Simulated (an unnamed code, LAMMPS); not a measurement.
## Finding the fault: aqueous Cs+ and Br-, 21.3 mol of salt per kg of water at 360 K (98 atoms)

Program: the unnamed code. The cell: 26 O, 52 H, 10 Cs and 10 Br.

input.yaml

```yaml
crystal:
  lattice:
    - [11.55863, 0.0, 0.0]
    - [0.0, 11.55863, 0.0]
    - [0.0, 0.0, 11.55863]
  atoms:
    - { symbol: O, position: [0.19072, 0.5968, 0.97416] }
    - { symbol: H, position: [0.12428, 0.55207, 0.00685] }
    - { symbol: H, position: [0.16272, 0.67372, 0.94618] }
    - { symbol: O, position: [0.33353, 0.71331, 0.14631] }
    - { symbol: H, position: [0.29643, 0.66471, 0.0851] }
    - { symbol: H, position: [0.31023, 0.79594, 0.13558] }
    - { symbol: O, position: [0.53106, 0.06353, 0.03914] }
    - { symbol: H, position: [0.60891, 0.04121, 0.06957] }
    - { symbol: H, position: [0.49284, 0.99425, 0.00414] }
    - { symbol: O, position: [0.29343, 0.68536, 0.38571] }
    - { symbol: H, position: [0.29315, 0.76029, 0.42896] }
    - { symbol: H, position: [0.30793, 0.70056, 0.30178] }
    - { symbol: O, position: [0.66847, 0.88788, 0.26742] }
    - { symbol: H, position: [0.7296, 0.83828, 0.3033] }
    - { symbol: H, position: [0.70348, 0.96268, 0.24163] }
    - { symbol: O, position: [0.46658, 0.73478, 0.78075] }
    - { symbol: H, position: [0.45714, 0.72709, 0.69509] }
    - { symbol: H, position: [0.54362, 0.77007, 0.79821] }
    [... 74 atom lines left out ...]
    - { symbol: Br, position: [0.1389, 0.22894, 0.82467] }
    - { symbol: Br, position: [0.90871, 0.7151, 0.31752] }
    - { symbol: Br, position: [0.35466, 0.35514, 0.2557] }
    - { symbol: Br, position: [0.06244, 0.80725, 0.8874] }
    - { symbol: Br, position: [0.78894, 0.53368, 0.74624] }
    - { symbol: Br, position: [0.97664, 0.43398, 0.06994] }
kpoints:
  mp_grid: { grid: [1, 1, 1] }
hamiltonian:
  xc: pbe
  dispersion: d3bj
scf:
  occupations: { method: gaussian, width: 0.05 }
  max_iter: 75
output:
  forces: true
ENCUT: 60
```

Launch:

```bash
> dft run input.yaml --threads 4 --pin off --max-ram 8192MiB --backend cpu --events-out ev --progress --plain --runs-dir out
```

What it wrote:

```text
Error: YAML parse error: error: line 115 column 1: unknown field `ENCUT`, expected one of crystal, accuracy, basis, kpoints, hamiltonian, magnetization, projection, total_charge, correlation, batch, efield, external_charges, scf, relax, neb, [...]
   --> <input>:115:1
    |
113 | output:
114 |   forces: true
115 | ENCUT: 60
    | ^ unknown field `ENCUT`, expected one of crystal, accuracy, basis, kpoints, hamiltonian, magnetization, projection, total_charge, correlation, batch, efield, external_charges, scf, relax, neb, saddle, md, ramp, phonons, dielectric, real_time, elastic, magnetic_configurations, gw, evaluate, workflow, output, checkpoint, execution
```

Run time: 0.03 s. Hardware: 4 threads of Arm Neoverse V1, shared host; peak memory 0.022 GiB.

What is at fault here, and what would mend it?

A keyword of another program: ENCUT = 60.

The fix is to take the foreign keyword out.

The program refused it before any cycle.

[Logs are printed without paths, hosts, clocks, repeated set-up lines and the standing remarks that a program may print on its own settings, such as how far it seeks lower states.]

[Hosts, paths, dates, database ids (printed as entryN), source tags and the programs' standing remarks are cut or masked in the printed files.]
